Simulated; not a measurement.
# Ir/BeO/Ir: current against voltage, part 2 of 5

What current flows through Ir/BeO/Ir, and is the curve linear and symmetric? Both electrodes are Ir fcc(111); the barrier is BeO wurtzite(0001) (whole bilayers). In the first transport cell, after relaxation, the nearest pair of electrode and barrier is Ir–O at 2.16 Å, along the normal, at the lower face and Ir–Be at 2.50 Å, along the normal, at the upper one. All share a net of side 2.737 Å, which strains the lower electrode by +0.0 % and the barrier by +1.0 %, against typed lattice constants near PBE's. The first steps treat the bulk electrodes alone.

PBE DFT, plane waves, PAW files (the session's first sound run).

So far. Step 2 (The strained electrode): Little changed from the start: no atom moved by 0.005 Å and no cell edge by 0.1 %.

## (3) Relaxing the interfaces

System of this step: Ir/BeO/Ir. The cell holds 16 atoms: 8 Ir, 4 O and 4 Be. Its edges and angles: a = 2.737 Å, b = 2.737 Å, c = 41.036 Å, α = 90.0°, β = 90.0°, γ = 120.0°. Vacuum lies along c.

Tunnelling depends exponentially on distance, so the interfaces are relaxed first. A short slab in vacuum serves: only the barrier and the layers next to it are taken over, and later cells can add or drop layers in the barrier's middle. The dipole correction removes the field that unlike faces would set up across the vacuum.

input.yaml

```yaml
crystal:
  lattice:
    - [2.737, 0.0, 0.0]
    - [-1.3685, 2.3703115302, 0.0]
    - [0.0, 0.0, 41.0357657886]
  atoms:
    - { symbol: Ir, position: [0.0, 0.0, 0.1949518876] }
    - { symbol: Ir, position: [0.33333333, 0.66666667, 0.2493937039] }
    - { symbol: Ir, position: [0.66666667, 0.33333333, 0.3038355202] }
    - { symbol: Ir, position: [0.0, 0.0, 0.3582773364] }
    - { symbol: O, position: [0.0, 0.0, 0.4099395866] }
    - { symbol: Be, position: [0.33333333, 0.66666667, 0.423036103] }
    - { symbol: O, position: [0.33333333, 0.66666667, 0.4631774582] }
    - { symbol: Be, position: [0.0, 0.0, 0.4762739745] }
    - { symbol: O, position: [0.0, 0.0, 0.5164153297] }
    - { symbol: Be, position: [0.33333333, 0.66666667, 0.5295118461] }
    - { symbol: O, position: [0.33333333, 0.66666667, 0.5696532012] }
    - { symbol: Be, position: [0.0, 0.0, 0.5827497176] }
    - { symbol: Ir, position: [0.0, 0.0, 0.6417226636] }
    - { symbol: Ir, position: [0.33333333, 0.66666667, 0.6961644798] }
    - { symbol: Ir, position: [0.66666667, 0.33333333, 0.7506062961] }
    - { symbol: Ir, position: [0.0, 0.0, 0.8050481124] }
kpoints:
  mp_grid: { grid: [12, 12, 1] }
scf:
  occupations: { method: fermi_dirac, width: 0.1 }
  max_iter: 150
hamiltonian:
  xc: pbe
efield:
  axis: 3
  dipole_correction: true
relax:
  f_tol: 0.04
  max_steps: 60
output:
  forces: true
```

On the command line:

```console
> dft run input.yaml --threads 4 --pin off --max-ram 16384MiB --backend cpu --events-out ev --progress --plain --runs-dir out
```

Numbers of over 12 decimals in the logs are rounded to 6 here.

Log:

```text
[...]
Crystal: 16 atoms, lattice volume = 266.221 Å³
Basis set: ecut = 420 eV, 5243 PW (Γ), exchange–correlation on 40×40×576 points (8 copies of the dense FFT grid, shifted against one another)
Bands: 101, of which v1, the nominal top of the filled ones, is band 84 counted from 1 (83 counted from 0)
Symmetry: 6 space group operations
[...]
k-points: 19 of 144 (time reversal used)
[...]
SCF iter   1: F=—  HF=-98133.853981 eV  |F-HF|=—  |Δ(HF+E_count)|=         —  Δρ=6.05e-2  dr2=1.05e3  ethr=1.77e-3  p=-0.058 e·Å  D=-3.95e-2 V/Å  ΔV_dip=1.62 eV  dr2_dipole=1.36e3  V_vac-E_F(+/−)=6.33/4.70 eV  ⟨swp⟩=7.6  Hψ=8595  notcnv=0  defer=33
efield: sawtooth ramp at fractional position 0.9500 (placed from the atoms, in the widest stretch of the axis that holds none; the zero of the levels goes with the place), width 0.1000; the density the first Hamiltonian is built on has a dipole p = -0.058 e·Å; the dipole correction subtracts the counter field D = -3.95e-2 V/Å, which shifts the + side's vacuum level by +1.62 eV against the − side's; the planar-averaged density in the ramp window peaks in size at 9.8e-5 e/Å³
[...]
SCF iter   2: F=—  HF=-98131.403633 eV  |F-HF|=—  |Δ(HF+E_count)|=    2.45e0  Δρ=1.31e-2  dr2=3.83e0  ethr=1.77e-3  p=0.007 e·Å  D=4.42e-3 V/Å  ΔV_dip=-0.18 eV  dr2_dipole=1.65e0  V_vac-E_F(+/−)=5.34/5.52 eV  ⟨swp⟩=2.4  Hψ=2645  notcnv=0  defer=56
[...]
SCF iter   7: F=-98131.353505 eV  HF=-98131.353520 eV  |F-HF|=1.54e-5  |Δ(HF+E_count)|=   6.13e-7  Δρ=3.80e-5  dr2=2.05e-5  ethr=2.38e-8  p=0.001 e·Å  D=9.76e-4 V/Å  ΔV_dip=-0.04 eV  dr2_dipole=5.27e-7  V_vac-E_F(+/−)=5.51/5.55 eV  ⟨swp⟩=3.2  Hψ=7787  notcnv=0
SCF 1 converged in 7 iterations: F = -98131.353505 eV  dr2 = 2.05e-5
[...]
relax step   1: F+E_penalty+E_count = -98131.35350458 eV  Δ(F+E_penalty+E_count) = +0.000e0 eV  max|allowed force component| = 8.311e-1 eV/Å  Δτ_max = 0.0000 Å  (7 SCF iters, dr2 threshold 4.00e-5 eV, accepted)
[...]
SCF iter   1: F=—  HF=-98131.372342 eV  |F-HF|=—  |Δ(HF+E_count)|=         —  Δρ=1.11e-2  dr2=1.14e0  ethr=6.87e-4  p=0.001 e·Å  D=9.76e-4 V/Å  ΔV_dip=-0.04 eV  dr2_dipole=1.94e-1  V_vac-E_F(+/−)=5.43/5.47 eV  ⟨swp⟩=1.6  Hψ=7447  notcnv=0  defer=42
efield: sawtooth ramp at fractional position 0.9500 (handed on by an earlier solve), width 0.1000; the density the first Hamiltonian is built on has a dipole p = 0.001 e·Å; the dipole correction subtracts the counter field D = 9.76e-4 V/Å, which shifts the + side's vacuum level by -0.04 eV against the − side's; the planar-averaged density in the ramp window peaks in size at 4.7e-6 e/Å³
[...]
SCF iter   2: F=—  HF=-98131.360476 eV  |F-HF|=—  |Δ(HF+E_count)|=   1.19e-2  Δρ=4.64e-3  dr2=1.67e-1  ethr=6.82e-4  p=0.002 e·Å  D=1.38e-3 V/Å  ΔV_dip=-0.06 eV  dr2_dipole=2.53e-2  V_vac-E_F(+/−)=5.37/5.43 eV  ⟨swp⟩=2.2  Hψ=2999  notcnv=0  defer=42
[...]
SCF iter   7: F=-98131.323576 eV  HF=-98131.323585 eV  |F-HF|=8.04e-6  |Δ(HF+E_count)|=   8.93e-7  Δρ=3.11e-5  dr2=9.04e-6  ethr=2.57e-8  p=0.002 e·Å  D=1.46e-3 V/Å  ΔV_dip=-0.06 eV  dr2_dipole=1.43e-6  V_vac-E_F(+/−)=5.45/5.51 eV  ⟨swp⟩=5.0  Hψ=6939  notcnv=0
SCF 2 converged in 7 iterations: F = -98131.323576 eV  dr2 = 9.04e-6
relax step   2: F+E_penalty+E_count = -98131.32357646 eV  Δ(F+E_penalty+E_count) = +2.993e-2 eV  max|allowed force component| = 9.482e-1 eV/Å  Δτ_max = 0.1930 Å  (7 SCF iters, dr2 threshold 4.32e-5 eV, rejected (line search))
SCF iter   1: F=—  HF=-98131.439916 eV  |F-HF|=—  |Δ(HF+E_count)|=         —  Δρ=6.56e-3  dr2=4.46e-1  ethr=2.01e-3  p=0.002 e·Å  D=1.46e-3 V/Å  ΔV_dip=-0.06 eV  dr2_dipole=2.01e-2  V_vac-E_F(+/−)=5.49/5.55 eV  ⟨swp⟩=4.4  Hψ=4212  notcnv=0  defer=51
[...]
SCF iter   9: F=-98131.421004 eV  HF=-98131.421004 eV  |F-HF|=5.08e-8  |Δ(HF+E_count)|=   1.00e-7  Δρ=2.50e-6  dr2=6.13e-8  ethr=5.95e-11  p=0.002 e·Å  D=1.12e-3 V/Å  ΔV_dip=-0.05 eV  dr2_dipole=2.99e-8  V_vac-E_F(+/−)=5.49/5.53 eV  ⟨swp⟩=5.0  Hψ=6786  notcnv=0
SCF 3 converged in 9 iterations: F = -98131.421004 eV  dr2 = 6.13e-8
relax step   3: F+E_penalty+E_count = -98131.42100411 eV  Δ(F+E_penalty+E_count) = -6.750e-2 eV  max|allowed force component| = 2.789e-1 eV/Å  Δτ_max = 0.0877 Å  (9 SCF iters, accepted)
[...]
relax step   4: F+E_penalty+E_count = -98131.42735591 eV  Δ(F+E_penalty+E_count) = -6.352e-3 eV  max|allowed force component| = 2.587e-1 eV/Å  Δτ_max = 0.0258 Å  (6 SCF iters, dr2 threshold 4.86e-6 eV, accepted)
[...]
relax step   5: F+E_penalty+E_count = -98131.42832414 eV  Δ(F+E_penalty+E_count) = -9.682e-4 eV  max|allowed force component| = 2.374e-1 eV/Å  Δτ_max = 0.0210 Å  (6 SCF iters, dr2 threshold 7.54e-6 eV, accepted)
[...]
relax step   6: F+E_penalty+E_count = -98131.43084258 eV  Δ(F+E_penalty+E_count) = -2.518e-3 eV  max|allowed force component| = 5.262e-3 eV/Å  Δτ_max = 0.0135 Å  (5 SCF iters, dr2 threshold 4.75e-5 eV, accepted)
[...]
SCF iter   4: F=-98131.430848 eV  HF=-98131.430848 eV  |F-HF|=5.62e-9  |Δ(HF+E_count)|=   2.77e-8  Δρ=2.71e-6  dr2=4.60e-8  ethr=5.95e-11  p=0.002 e·Å  D=1.04e-3 V/Å  ΔV_dip=-0.04 eV  dr2_dipole=5.75e-10  V_vac-E_F(+/−)=5.49/5.53 eV  ⟨swp⟩=3.8  Hψ=7835  notcnv=0
SCF 7 converged in 4 iterations: F = -98131.430848 eV  dr2 = 4.60e-8
relax step   7: F+E_penalty+E_count = -98131.43084776 eV  Δ(F+E_penalty+E_count) = -5.180e-6 eV  max|allowed force component| = 5.523e-3 eV/Å  Δτ_max = 0.0000 Å  (4 SCF iters, accepted)
SCF converged after 4 iterations
Free energy (F): -98131.430848 eV
[...]
Internal energy: -98131.138347 eV  (E = F + TS)
E sigma→0 (E₀):  -98131.284598 eV
Entropy (-TS):   -0.292500 eV (-18.281 meV/atom)
Fermi energy:    10.756979 eV
Dipole field:    D = 0.001069 V/Å  (p = 0.001573 e·Å, saw-weighted, corrected)
Work function:   Φ+ = 5.4893 eV   Φ− = 5.5332 eV
Levels:          The Fermi level and band energies are counted from a zero that moves with the ramp; work functions are not
[...]
--- Forces (eV/Å), atoms counted from 1 ---
  atom   1  Ir     0.00000000    -0.00000000    -0.00144290
  atom   2  Ir     0.00000000    -0.00000000     0.00267805
  atom   3  Ir     0.00000000    -0.00000000    -0.00054722
  atom   4  Ir     0.00000000     0.00000000    -0.00381036
  atom   5  O      0.00000000    -0.00000000     0.00095056
  atom   6  Be     0.00000000    -0.00000000    -0.00086506
  atom   7  O     -0.00000000     0.00000000     0.00552650
  atom   8  Be     0.00000000     0.00000000    -0.00247870
  atom   9  O      0.00000000    -0.00000000    -0.00361082
  atom  10  Be     0.00000000    -0.00000000     0.00176150
  atom  11  O      0.00000000     0.00000000    -0.00193014
  atom  12  Be     0.00000000     0.00000000     0.00342083
  atom  13  Ir    -0.00000000    -0.00000000     0.00183436
  atom  14  Ir     0.00000000    -0.00000000     0.00001347
  atom  15  Ir     0.00000000     0.00000000    -0.00070786
  atom  16  Ir    -0.00000000     0.00000000    -0.00073211
  max |Σ_I F_I| component: 6.01e-5 eV/Å
--- Relaxed structure (7 steps of the walk, 6 accepted, 0 SCFs on fresh bases) ---
  F+E_penalty+E_count = -98131.43084776 eV   max|allowed force component| = 5.523e-3 eV/Å
  atoms:
    - { symbol: Ir, position: [2.7755575719026496e-17, -6.013708053499516e-17, 0.196470] }
    - { symbol: Ir, position: [0.333333, 0.666667, 0.249871] }
    - { symbol: Ir, position: [0.666667, 0.333333, 0.304262] }
    - { symbol: Ir, position: [2.7755575719026496e-17, -6.013708053499516e-17, 0.357255] }
    - { symbol: O, position: [2.7755575719026496e-17, -6.013708053499516e-17, 0.409957] }
    - { symbol: Be, position: [0.333333, 0.666667, 0.421550] }
    - { symbol: O, position: [0.333333, 0.666667, 0.462590] }
    - { symbol: Be, position: [2.7755575719026496e-17, -6.013708053499516e-17, 0.475286] }
    - { symbol: O, position: [2.7755575719026496e-17, -6.013708053499516e-17, 0.516073] }
    - { symbol: Be, position: [0.333333, 0.666667, 0.528750] }
    - { symbol: O, position: [0.333333, 0.666667, 0.569651] }
    - { symbol: Be, position: [2.7755575719026496e-17, -6.013708053499516e-17, 0.582283] }
    - { symbol: Ir, position: [2.7755575719026496e-17, -6.013708053499516e-17, 0.643244] }
    - { symbol: Ir, position: [0.333333, 0.666667, 0.697282] }
    - { symbol: Ir, position: [0.666667, 0.333333, 0.751509] }
    - { symbol: Ir, position: [2.7755575719026496e-17, -6.013708053499516e-17, 0.804723] }
```

It took 81 s on 4 threads of Arm Neoverse V1, shared host; peak memory 1 GiB.

This run has no spin polarisation, although Ir can carry a moment.

Step by step:

| step | energy less that of the first step (eV) | largest force component (eV/Å) |
| --- | --- | --- |
| 1 | 0.0000 | 0.8311 |
| 2 | 0.0299 | 0.9482 |
| 3 | -0.0675 | 0.2789 |
| 4 | -0.0739 | 0.2587 |
| 5 | -0.0748 | 0.2374 |
| 6 | -0.0773 | 0.0053 |
| 7 | -0.0773 | 0.0055 |

Relaxation step 2 was tried and not accepted.

Forces are held to the 6 operations that the run works with; a distortion that breaks them can't arise in this run.

The atoms that moved most (Å):

| atom | dx | dy | dz | length |
| --- | --- | --- | --- | --- |
| Ir13 | 0.000 | 0.000 | 0.062 | 0.062 |
| Ir1 | 0.000 | 0.000 | 0.062 | 0.062 |
| Be6 | 0.000 | 0.000 | -0.061 | 0.061 |
| Ir14 | 0.000 | 0.000 | 0.046 | 0.046 |
| Ir4 | 0.000 | 0.000 | -0.042 | 0.042 |
| Be8 | 0.000 | 0.000 | -0.041 | 0.041 |
| Ir15 | 0.000 | 0.000 | 0.037 | 0.037 |
| Be10 | 0.000 | 0.000 | -0.031 | 0.031 |

Final coordinates:

```cif
data_structure
_symmetry_space_group_name_H-M 'P 1'
_symmetry_Int_Tables_number 1
_cell_length_a 2.7370
_cell_length_b 2.7370
_cell_length_c 41.0358
_cell_angle_alpha 90.000
_cell_angle_beta 90.000
_cell_angle_gamma 120.000
_cell_volume 266.22
loop_
_atom_site_label
_atom_site_type_symbol
_atom_site_fract_x
_atom_site_fract_y
_atom_site_fract_z
_atom_site_occupancy
Ir1 Ir 0.00000 0.00000 0.19647 1
Ir2 Ir 0.33333 0.66667 0.24987 1
Ir3 Ir 0.66667 0.33333 0.30426 1
Ir4 Ir 0.00000 0.00000 0.35726 1
O5 O 0.00000 0.00000 0.40996 1
Be6 Be 0.33333 0.66667 0.42155 1
O7 O 0.33333 0.66667 0.46259 1
Be8 Be 0.00000 0.00000 0.47529 1
O9 O 0.00000 0.00000 0.51607 1
Be10 Be 0.33333 0.66667 0.52875 1
O11 O 0.33333 0.66667 0.56965 1
Be12 Be 0.00000 0.00000 0.58228 1
Ir13 Ir 0.00000 0.00000 0.64324 1
Ir14 Ir 0.33333 0.66667 0.69728 1
Ir15 Ir 0.66667 0.33333 0.75151 1
Ir16 Ir 0.00000 0.00000 0.80472 1
```

This step gave:

- free energy: -98131.4308 eV
- Fermi energy: 10.76 eV
- work function, upper face: 5.489 eV
- work function, lower face: 5.533 eV
- dipole moment: 0.001573 e·Å
- dipole field: 0.001069 V/Å

The largest force component on a free atom ends at 0.0055 eV/Å. The work functions of the outer faces are 5.53 and 5.49 eV.

[end of part 2 of 5]

[Logs are printed without paths, hosts, clocks, repeated set-up lines and the standing remarks that a program may print on its own settings, such as how far it seeks lower states.]

[Hosts, paths, dates, database ids (printed as entryN), source tags and the programs' standing remarks are cut or masked in the printed files.]
